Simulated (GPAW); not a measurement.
# CrTe2 (2H monolayer): G0W0 with GPAW, start to end, part 2 of 2

Aim: the G0W0 gap of CrTe2 (2H monolayer) on PBE, step by step.

GPAW 26.7.0; PBE and many-body steps on it, plane waves. Known limits of the many-body steps: not at the basis limit; no spin polarisation; d states lean on the start; no spin-orbit coupling.

So far. Step 3 (Ground state): The gap is direct, at (0.333, 0.333, 0.000). Step 4 (Empty states on the mesh, 12×12×1 mesh, 257 bands): On this mesh the gap is 0.527 eV.

## (5) Screening and self-energy, 12×12×1 mesh, 40 bands, screening to 24 eV

G0W0 replaces the xc potential by the self-energy, built once from these orbitals. Only a window of levels is corrected, while the sums run over the empty bands that the input names.

This step: G0W0 on PBE, plane waves, PAW.

Input file run.py:

```python
import json
import numpy as np
from gpaw.mpi import world
from gpaw.response.g0w0 import G0W0

gw = G0W0('full.gpw',
    filename='gw',
    kpts=[0, 9],
    bands=(7, 11),
    ecut=24,
    nbands=40,
    truncation='2D',
    integrate_gamma='sphere',
    q0_correction=True,
    frequencies={'type': 'nonlinear', 'domega0': 0.15, 'omega2': 15.0},
    eta=0.1,
    nblocksmax=True)
gw.calculate()
res = {mode: {k: v for k, v in r.items() if k != 'sigma_eskwn'}
       for mode, r in gw.all_results.items()}

if world.rank == 0:
    with open('result.json', 'w') as f:
        json.dump(res, f, default=lambda x: x.tolist())
```

Run with:

```bash
> mpirun -n 4 gpaw python run.py
```

Numbers of over 12 decimals in the logs are rounded to 6 here.

The program printed:

```text
Using integrator: PointIntegrator
NonLinearFrequencyDescriptor(from 0.000 to 31.339 eV, 113 points)
Nonperiodic BCs:  [False False  True]
Using integrator: PointIntegrator
NonLinearFrequencyDescriptor(from 0.000 to 31.339 eV, 113 points)
Nonperiodic BCs:  [False False  True]
Applying analytical 2D correction to W:
    Evaluating Gamma point contribution to W on a 13x13x1 grid
  ___  _ _ _
 |   || | | |
 | | || | | |
 |__ ||_____|
 |___|

BZ k-points: Symmetries present (total): 12

  [... matrices ...]
144 k-points: 12 x 12 x 1 Monkhorst-Pack grid + [1/24,1/24,0.000000]
19 k-points in the irreducible part of the Brillouin zone
       k-points in crystal coordinates                weights
   0:    -0.00000000   -0.00000000    0.00000000          1/144
   1:     0.08333333   -0.00000000    0.00000000          6/144
   2:     0.16666667   -0.08333333    0.00000000          6/144
   3:     0.16666667   -0.00000000    0.00000000          6/144
   4:     0.25000000   -0.08333333    0.00000000         12/144
   5:     0.25000000   -0.00000000    0.00000000          6/144
   6:     0.33333333   -0.16666667    0.00000000          6/144
   7:     0.33333333   -0.08333333    0.00000000         12/144
   8:     0.33333333   -0.00000000    0.00000000          6/144
   9:     0.33333333    0.33333333    0.00000000          2/144
          ...
  18:     0.50000000    0.50000000    0.00000000          3/144

Distributing spins, k-points and bands (1 x 2 x 4) over 1 process
Number of blocks: 4

Quasi particle states:
k-points (IBZ indices): [0, 9]
Band range: (7, 11)
  [... matrices ...]
Computational parameters:
Plane wave cut-off: 24 eV
Number of bands: 40
Coulomb cutoff: 2D
Broadening: 0.1 eV

fxc modes: GW
Kernel: RPA
Using full-frequency real axis integration
Summing all q:

Calculating screened Coulomb potential
2D Coulomb truncation
NonLinearFrequencyDescriptor(from 0.000 to 31.339 eV, 113 points)
Removing empty qpoint cache files...

Calculating chi0 body with:
    Ground state adapter containing:
    Number of spins: 1
    Number of kpoints: 144
    Number of irreducible kpoints: 19
    Number of completely occupied states: 9
    Number of partially occupied states: 9
    Occupied states memory: 3.20361328125 M / cpu

    Linear response parametrization:
    q_c: [-2.0816681711721685e-17, -2.0816681711721685e-17, 0.0]
    Number of frequency points: 113
    Planewave cutoff: 24.0
    Number of bands: 40
    Number of planewaves: 53
    Broadening (eta): 0.1
    comm.size: 4
    kncomm.size: 1
    blockcomm.size: 4

    Memory estimate of potentially large arrays:
        chi0_wGG: 1.210850 M / cpu
Integrating chi0 body.

Symmetries of q_c:
    Direct symmetries (Uq -> q): 12
    Indirect symmetries (TUq -> q): 12
In total 24 allowed symmetries.

  [... matrices ...]
19 groups of equivalent kpoints. 86.805556% reduction.

Integral kind: spectral function
Integrating chi0 head and wings.

Symmetries of q_c:
    Direct symmetries (Uq -> q): 12
    Indirect symmetries (TUq -> q): 12
In total 24 allowed symmetries.

  [... matrices ...]
19 groups of equivalent kpoints. 86.805556% reduction.

Integral kind: spectral function wings

Calculating chi0 body with:
    Ground state adapter containing:
    Number of spins: 1
    Number of kpoints: 144
    Number of irreducible kpoints: 19
    Number of completely occupied states: 9
    Number of partially occupied states: 9
[... the further q-points ...]

Results:
f:      Occupation numbers
eps:     KS-eigenvalues [eV]
vxc:     KS vxc [eV]
exx:     Exact exchange [eV]
sigma:   Self-energies [eV]
dsigma:  Self-energy derivatives
Z:       Renormalization factors
qp:      QP-energies [eV]

k-point 0 (0): (-0.000, -0.000, 0.000)                GW
band       f     eps     vxc     exx   sigma  dsigma       Z      qp
                                                                   GW
   7   1.000   0.270 -23.029 -23.412   2.078  -0.545   0.647   1.367
   8   1.000   0.628 -21.969 -22.065   1.607  -0.594   0.627   1.575
   9   0.000   4.057 -17.789 -13.242  -2.612  -0.455   0.687   5.387
  10   0.000   4.057 -17.789 -13.242  -2.612  -0.455   0.687   5.387

k-point 1 (9): (0.333, 0.333, 0.000)                GW
band       f     eps     vxc     exx   sigma  dsigma       Z      qp
                                                                   GW
   7   1.000  -0.349 -18.690 -20.392   2.773  -0.555   0.643   0.340
   8   1.000   0.899 -23.475 -22.756   1.006  -0.592   0.628   1.983
   9   0.000   1.426 -24.641 -19.768  -2.455  -0.634   0.612   2.907
  10   0.000   2.162 -22.431 -17.448  -2.723  -0.540   0.649   3.630
```

Wall time 2 min (4 MPI ranks of Arm Neoverse V1, shared host); peak memory 2.2 GiB.

This step gave:

* G0W0 gap on the points computed: 0.9236 eV
* least direct G0W0 gap on the computed points: 0.9236 eV
* Z at the valence top: 0.6283
* Z at the conduction bottom: 0.6121
* starting gap on the mesh: 0.5275 eV
* k of the valence top: 0.3333, 0.3333, 0
* k of the conduction bottom: 0.3333, 0.3333, 0

The gap on the mesh goes from 0.53 eV to 0.92 eV, a correction of +0.40 eV.

Limits: finite bands, cutoff and mesh; no spin polarisation; d states lean on the start; no spin-orbit coupling. v1 is the top filled band, c1 the lowest empty one. The levels before and after the correction (eV, zero at the valence-band top of each column):

|  | conduction bottom | valence top |
| --- | --- | --- |
| Kohn-Sham | 0.53 | 0.00 |
| G0W0 | 0.92 | 0.00 |

|  | level | energy (eV) |
| --- | --- | --- |
| Kohn-Sham | (0.333 0.333 0) v2 | -1.248 |
| Kohn-Sham | (0.333 0.333 0) v1 | 0.000 |
| Kohn-Sham | (0.333 0.333 0) c1 | 0.527 |
| Kohn-Sham | (0.333 0.333 0) c2 | 1.263 |
| G0W0 | (0.333 0.333 0) v2 | -1.643 |
| G0W0 | (0.333 0.333 0) v1 | 0.000 |
| G0W0 | (0.333 0.333 0) c1 | 0.924 |
| G0W0 | (0.333 0.333 0) c2 | 1.647 |

## (6) Where the time went

Times are wall times on 4 MPI ranks of Arm Neoverse V1, shared host, good to a factor of about two.

| step | time | share | memory (GiB) |
| --- | --- | --- | --- |
| relaxation | 54 s | 14 % | 0.99 |
| ground state | 11 s | 3 % | 0.72 |
| empty states on the mesh | 3.3 min | 52 % | 4.3 |
| screening and self-energy | 2 min | 31 % | 2.2 |

## (7) Results

| Property | Result |
| --- | --- |
| PBE gap | 0.53 eV, direct |
| G0W0 gap on the mesh | 0.92 eV |
| GW settings | 12×12×1 mesh, 40 bands, screening to 24 eV, full frequency, Hilbert transform |
| known limits | not at the basis limit; no spin polarisation; d states lean on the start; no spin-orbit coupling |

In words: G0W0 moves the gap on the mesh from 0.53 eV to 0.92 eV (+0.40 eV), with Z of 0.63 and 0.61 at the edges. Only 2 of the mesh's irreducible points were corrected, so a valley elsewhere could overtake. The dearest step here is «empty states on the mesh». Bands and cutoff are finite, so the gap is not at the basis limit. The miss can reach some tenths of an eV and take either sign; the mesh is an error of its own. These stock PAW sets were not made for GW; the filled d or f shell of Te lies in the frozen core, which bears on start and correction. In the G0W0 run levels were corrected at 2 k points alone, so a gap called «on the mesh» is the least over those, and an edge elsewhere would be missed. Mesh or cutoff lie under what a gap needs, so these runs test behaviour and cost; their gaps are not to be quoted. The runs have no spin polarisation. For a closed low-spin shell that is the natural state; where a d or f shell is open it is a constraint, and the gap is then not the crystal's own. With d states at the gap, one-shot GW leans hard on its start. The many-body steps are scalar-relativistic: spin-orbit coupling is not in them.

[Paths, hosts, dates, memory and timing lines, banners, echoed tables and standing remarks are left out of the program output.]

[Logs are printed without paths, hosts, clocks, repeated set-up lines and the standing remarks that a program may print on its own settings, such as how far it seeks lower states.]

[Runs of the session that timed out or met a known fault of the program may be left out.]

[Hosts, paths, dates, database ids (printed as entryN), source tags and the programs' standing remarks are cut or masked in the printed files.]
